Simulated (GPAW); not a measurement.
Entries from a set of simulations; values are calculated unless marked as measured.

```cif
data_mo2h2no2
_symmetry_space_group_name_H-M 'P 1'
_symmetry_Int_Tables_number 1
_cell_length_a 2.7930
_cell_length_b 2.7930
_cell_length_c 21.7528
_cell_angle_alpha 90.000
_cell_angle_beta 90.000
_cell_angle_gamma 120.000
_cell_volume 146.96
loop_
_atom_site_label
_atom_site_type_symbol
_atom_site_fract_x
_atom_site_fract_y
_atom_site_fract_z
_atom_site_occupancy
H1 H 0.33333 0.66667 0.32180 1
O2 O 0.33333 0.66667 0.36687 1
Mo3 Mo 0.66667 0.33333 0.43296 1
N4 N 0.00000 0.00000 0.50000 1
Mo5 Mo 0.33333 0.66667 0.56704 1
O6 O 0.66667 0.33333 0.63313 1
H7 H 0.66667 0.33333 0.67820 1
_calc_subject 'Mo2N(OH)2 MXene monolayer in an electric field'
_calc_method 'GPAW, PAW setups; slab in vacuum (and 2 further levels or steps)'
_calc_program 'GPAW 26.7.0'
_calc_settings_of_one_run 'mode pw, cutoff 500 eV, PBE, k mesh (12, 12), fermi-dirac smearing, smearing width 0.05 eV, nbands 160, dipole on, probe 4.8 Å, vac 7 Å'
_calc_cost '10 runs, 51 min in all on 1 thread of Arm Neoverse V2, shared host (the runs of this entry)'
_calc_notes 'This run has no spin polarisation, although Mo can carry a moment. The cell holds an odd number of electrons, so without spin polarisation it must come out metallic and without a moment, whatever its true state. The layer’s cell and atoms come from the relaxation; spin-orbit coupling and temperature are left out.'
_calc_work_function_upper_and_lower_face '2.409 and 2.427 eV'
_calc_dipole_along_the_normal '7.7e-4 e Å'
_calc_induced_dipole_per_field '0.514 e Å per V/Å'
_calc_out_of_plane_polarisability_per_area_alpha_eps_0_a '13.8 Å'
```

[Logs are printed without paths, hosts, clocks, repeated set-up lines and the standing remarks that a program may print on its own settings, such as how far it seeks lower states.]

[Hosts, paths, dates, database ids (printed as entryN), source tags and the programs' standing remarks are cut or masked in the printed files.]
